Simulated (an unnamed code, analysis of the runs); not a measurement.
# Scatterers in a linear V chain, part 3 of 3

Aim: how strongly do single defects scatter electrons in this chain?

unnamed code; DFT LDA, plane waves, PAW; relaxation of a chain's period (the session's first sound run).

So far, conductance of the junction (G₀): step 5 (the open system, 14 atoms, defect HH set into the chain) 0.868; step 8 (transmission, 12 atoms, defect one V replaced by P) 1.61; step 11 (the open system, 12 atoms, defect one V replaced by Ti) 2.79.

In doubt: warnings of the run leave room for a lower electronic state (step 13), so energies may not be the lowest and differences between runs may mislead.

## Step 12: Conductance and thermopower from T(E), 12 atoms

This step: Landauer integrals over the computed T(E), interpolated linearly between its energies (analysis of the runs above).

Numbers from this step:

```yaml
conductance_at_300_k_interpolated_from_t_e: 2.786 G₀
thermopower_at_300_k: 12.79 μV/K
lorenz_number_over_l0: 0.8967
spin_polarisation_of_the_transmission: 67.41 %
```

T(E) held rigid; rough near sharp steps of T(E). The conductance at 300 K by shift of the leads' level:

| shift of the leads' level (eV) | conductance at 300 K (G₀) |
| --- | --- |
| -1.65 | 0.752 |
| -1.55 | 0.828 |
| -1.45 | 0.906 |
| -1.40 | 0.954 |
| -1.30 | 1.09 |
| -1.20 | 1.31 |
| -1.10 | 1.61 |
| -1.05 | 1.76 |
| -0.95 | 2.02 |
| -0.85 | 2.19 |
| -0.75 | 2.26 |
| -0.65 | 2.29 |
| -0.60 | 2.30 |
| -0.50 | 2.32 |
| -0.40 | 2.42 |
| -0.30 | 2.64 |
| -0.20 | 2.80 |
| -0.15 | 2.86 |
| -0.05 | 2.91 |
| 0.05 | 2.41 |
| 0.15 | 1.80 |
| 0.20 | 1.77 |
| 0.30 | 1.64 |
| 0.40 | 1.50 |
| 0.50 | 1.43 |
| 0.60 | 1.45 |
| 0.65 | 1.48 |
| 0.75 | 1.55 |
| 0.85 | 1.67 |
| 0.95 | 1.80 |
| 1.05 | 1.90 |
| 1.10 | 2.19 |
| 1.20 | 2.45 |
| 1.30 | 2.63 |
| 1.40 | 2.76 |
| 1.45 | 2.78 |
| 1.55 | 2.76 |
| 1.65 | 2.70 |

T(E) held rigid; rough near sharp steps of T(E). The thermopower at 300 K by shift of the leads' level:

shift of the leads' level (eV), thermopower at 300 K (μV/K) and a bar from the least value:
```
    -1.65       -8.3 #######
    -1.55       -6.5 ########
    -1.40       -8.3 #######
    -1.30      -11.8 #####
    -1.20      -14.6 ###
    -1.10      -14.1 ###
    -0.95       -7.8 #######
    -0.85       -3.8 ##########
    -0.75       -1.6 ###########
    -0.65       -0.5 ############
    -0.50       -1.6 ###########
    -0.40       -5.3 #########
    -0.30       -5.8 #########
    -0.15       -2.6 ###########
    -0.05        2.9 ##############
     0.05       26.7 ##############################
     0.15        5.8 ################
     0.30        6.5 #################
     0.40        5.6 ################
     0.50        0.9 #############
     0.65       -2.7 ###########
     0.75       -4.5 #########
     0.85       -6.3 ########
     0.95       -3.1 ##########
     1.10      -18.7 
     1.20       -3.6 ##########
     1.30       -5.1 #########
     1.40       -1.7 ###########
     1.55        1.1 #############
     1.65        2.2 ##############
```

The two levels move by half the bias each and T(E) is held rigid. Table of current from the zero-bias T(E) by bias:

| bias (V) | current from the zero-bias T(E) (μA) |
| --- | --- |
| 0.000 | 0 |
| 0.100 | 21.2 |
| 0.200 | 40.9 |
| 0.300 | 59.3 |
| 0.400 | 77.2 |
| 0.500 | 94.7 |
| 0.600 | 112 |
| 0.700 | 128 |
| 0.800 | 143 |
| 0.900 | 158 |
| 1.000 | 173 |
| 1.100 | 187 |
| 1.200 | 202 |
| 1.300 | 216 |
| 1.400 | 231 |
| 1.500 | 246 |
| 1.600 | 261 |
| 1.700 | 276 |
| 1.800 | 291 |
| 1.900 | 305 |
| 2.000 | 320 |

The thermopower is 12.8 μV/K. The Lorenz ratio is 0.90, where the Wiedemann-Franz law gives 1. Moving the level by up to 0.1 eV either way gives -1.3 to 27 μV/K.

## Step 13: The same system on other settings: output.transmission.reduced_basis = false

This step: DFT LDA, plane waves, PAW; transmission of a junction in a chain; changed: output.transmission.reduced_basis = false (unnamed code).

System of this step: linear V chain, HH set into the chain. The cell holds 14 atoms: 12 V and 2 H. Cell: a = 7.500 Å, b = 7.500 Å, c = 31.956 Å, α = 90.0°, β = 90.0°, γ = 90.0°. Regions: held atoms, 7 atoms (7 V); free atoms, 7 atoms (5 V and 2 H). Vacuum lies along a and b. The structure's axis is c.

The atoms of the transmission run (HH set into the chain) are kept and the input is varied, to see whether the result depends on it. The ELF is not written this time.

The input, input.yaml:

```yaml
crystal:
  lattice:
    - [7.5, 0.0, 0.0]
    - [0.0, 7.5, 0.0]
    - [0.0, 0.0, 31.9560883562]
  atoms:
    - { symbol: V, position: [0.5, 0.5, 0.0], spin: 2.9 }
    - { symbol: V, position: [0.5, 0.5, 0.079421194], spin: 2.9 }
    - { symbol: V, position: [0.5, 0.5, 0.158842388], spin: 2.9 }
    - { symbol: V, position: [0.5, 0.5, 0.238263582], spin: 2.9 }
    - { symbol: V, position: [0.5, 0.5, 0.3150084849], spin: 2.76 }
    - { symbol: V, position: [0.5, 0.5, 0.3902309599], spin: 2.74 }
    - { symbol: V, position: [0.5, 0.5, 0.4663943049], spin: 2.24 }
    - { symbol: V, position: [0.5, 0.5, 0.6105006112], spin: 2.24 }
    - { symbol: V, position: [0.5, 0.5, 0.686518566], spin: 2.75 }
    - { symbol: V, position: [0.5, 0.5, 0.761736418], spin: 2.9 }
    - { symbol: V, position: [0.5, 0.5, 0.841157612], spin: 2.9 }
    - { symbol: V, position: [0.5, 0.5, 0.920578806], spin: 2.9 }
    - { symbol: H, position: [0.5, 0.5, 0.5246535715] }
    - { symbol: H, position: [0.5, 0.5, 0.5521807445] }
magnetization:
  spin_polarized: true
kpoints:
  mp_grid: { grid: [1, 1, 4] }
scf:
  occupations: { method: fermi_dirac, width: 0.05 }
hamiltonian:
  xc: lda
output:
  transmission:
    e_range: [-2, 2]
    de: 0.035
    kmesh: [1, 1]
    reduced_basis: false
    leads: [[11, 0]]
  dos: { projected: true, e_range: [-4, 3] }
  write_potential: true
  write_density: true
  volumetric_format: npy
```

Command:

```bash
$ dft run input.yaml --threads 4 --pin off --max-ram 8192MiB --backend cpu --events-out ev --progress --plain --runs-dir out
```

The job ended after 29 min (4 threads of Arm Neoverse V1, shared host; peak memory 4.2 GiB; 1.8 h of CPU time).

Numbers from this step:

```
energy at zero smearing                                       : -34297.8861 eV
total moment                                                  : 32.02 μB
absolute moment                                               : 42.55 μB
transmission at the energy nearest the Fermi level, spin up   : 1.123
transmission at the energy nearest the Fermi level, spin down : 0.6565
step of the lead's Hamiltonian                                : 48.2 meV
conductance of the junction                                   : 0.8681 G₀
```

The transmission by energy, zero at the Fermi level:

| energy (eV) | spin up | spin down |
| --- | --- | --- |
| -2.000 | 0.845 | 0 |
| -1.895 | 0.999 | 0 |
| -1.790 | 0.960 | 0.0130 |
| -1.685 | 0.910 | 0.0258 |
| -1.615 | 0.897 | 0.0311 |
| -1.510 | 0.906 | 0.0387 |
| -1.405 | 0.936 | 0.0478 |
| -1.300 | 0.973 | 0.0597 |
| -1.195 | 0.998 | 0.0751 |
| -1.160 | 0.999 | 0.0812 |
| -1.090 | 0.990 | 0.0948 |
| -0.985 | 0.940 | 0.119 |
| -0.915 | 0.886 | 0.138 |
| -0.810 | 0.787 | 0.170 |
| -0.705 | 0.704 | 0.206 |
| -0.600 | 0.821 | 0.241 |
| -0.495 | 2.86 | 0.252 |
| -0.460 | 2.87 | 0.214 |
| -0.425 | 2.34 | 0.360 |
| -0.390 | 1.65 | 0.0576 |
| -0.285 | 1.11 | 0.541 |
| -0.215 | 1.07 | 0.551 |
| -0.110 | 1.63 | 0.600 |
| -0.005 | 1.12 | 0.657 |
| 0.030 | 1.22 | 0.675 |
| 0.100 | 0.868 | 0.709 |
| 0.205 | 0.850 | 0.753 |
| 0.310 | 0.857 | 0.785 |
| 0.415 | 0.883 | 0.852 |
| 0.485 | 0.906 | 0.911 |
| 0.590 | 0.944 | 0.933 |
| 0.695 | 0.973 | 0.928 |
| 0.800 | 0.994 | 0.911 |
| 0.905 | 1.00 | 0.884 |
| 1.010 | 0.990 | 0.848 |
| 1.115 | 0.957 | 0.807 |
| 1.185 | 0.931 | 0.780 |
| 1.290 | 0.874 | 0.753 |
| 1.395 | 0.822 | 0.762 |
| 1.500 | 0.812 | 0.826 |
| 1.605 | 1.15 | 0.942 |
| 1.675 | 2.43 | 1.06 |
| 1.710 | 1.49 | 1.13 |
| 1.815 | 0.511 | 1.28 |
| 1.885 | 0.131 | 1.22 |

Table of open channels of the lead by energy, zero at the Fermi level:

| energy (eV) | spin up | spin down |
| --- | --- | --- |
| -2.000 | 1 | 0 |
| -1.895 | 3 | 0 |
| -1.790 | 3 | 1 |
| -1.685 | 3 | 1 |
| -1.615 | 3 | 1 |
| -1.510 | 4 | 1 |
| -1.405 | 4 | 1 |
| -1.300 | 4 | 1 |
| -1.195 | 4 | 1 |
| -1.090 | 4 | 1 |
| -0.985 | 4 | 1 |
| -0.915 | 4 | 1 |
| -0.810 | 4 | 1 |
| -0.705 | 5 | 1 |
| -0.600 | 6 | 1 |
| -0.495 | 6 | 1 |
| -0.390 | 6 | 1 |
| -0.285 | 6 | 1 |
| -0.215 | 6 | 1 |
| -0.110 | 6 | 1 |
| -0.005 | 6 | 1 |
| 0.100 | 4 | 1 |
| 0.205 | 4 | 1 |
| 0.310 | 4 | 1 |
| 0.415 | 4 | 2 |
| 0.485 | 4 | 2 |
| 0.590 | 3 | 4 |
| 0.695 | 3 | 4 |
| 0.800 | 3 | 4 |
| 0.905 | 3 | 4 |
| 1.010 | 3 | 4 |
| 1.115 | 1 | 4 |
| 1.185 | 3 | 4 |
| 1.290 | 3 | 4 |
| 1.395 | 3 | 4 |
| 1.500 | 3 | 4 |
| 1.605 | 3 | 4 |
| 1.710 | 3 | 5 |
| 1.815 | 3 | 6 |
| 1.885 | 3 | 6 |

It took 29 min against 13 min for the run it varies, and the conductance is 0.868 G₀ against 0.868 G₀.

The total moment, absolute moment, transmission at the energy nearest the Fermi level, spin up and transmission at the energy nearest the Fermi level, spin down stay within 0.2 % plus 0.001 of the run it varies.

## Step 14: Outcome

- conductance of the perfect wire: 3.44 G₀
- conductance, HH set into the chain: 0.868 G₀
- thermopower, HH set into the chain: -0.517 μV/K
- spin polarisation of T at the Fermi level, HH set into the chain: 26.6 %
- conductance, one V replaced by P: 1.61 G₀
- thermopower, one V replaced by P: -1.43 μV/K
- spin polarisation of T at the Fermi level, one V replaced by P: 85.5 %
- conductance, one V replaced by Ti: 2.79 G₀
- thermopower, one V replaced by Ti: 12.8 μV/K
- spin polarisation of T at the Fermi level, one V replaced by Ti: 67.4 %

**Reading.** The lowest conductance comes with HH set into the chain (0.868 G₀) and the highest with one V replaced by Ti (2.79 G₀). With HH set into the chain, 25 % of the conductance of that run's own lead (3.47 G₀) is left. With one V replaced by P, 47 % of the conductance of that run's own lead (3.44 G₀) is left. With one V replaced by Ti, 81 % of the conductance of that run's own lead (3.45 G₀) is left. Transport is coherent and elastic here: the atoms are frozen, so scattering by vibrations plays no part. No search over magnetic orders was made; another may lie lower. In 2 runs the program finds the step of the lead's Hamiltonian too large, so longer leads may change the transmission. One term of the program's error estimate for a conductance, of a junction or of the perfect wire, reaches 14 % in this session. The program warns that another magnetic order came up in at least one run, so relaxation and transmission may not share one magnetic state, and it may not be the lowest. For the perfect chain only parallel moments were started; its antiparallel and spiral orders were not tested. Conductances of a perfect chain off the multiples of half a G0 come from band edges within the thermal window; the square box also splits pairs of bands that an isolated chain keeps degenerate, which moves such edges. The lead's cell of one atom keeps the chain straight and evenly spaced; a zigzag or dimerised form may lie lower.

[Logs are printed without paths, hosts, clocks, repeated set-up lines and the standing remarks that a program may print on its own settings, such as how far it seeks lower states.]

[Hosts, paths, dates, database ids (printed as entryN), source tags and the programs' standing remarks are cut or masked in the printed files.]
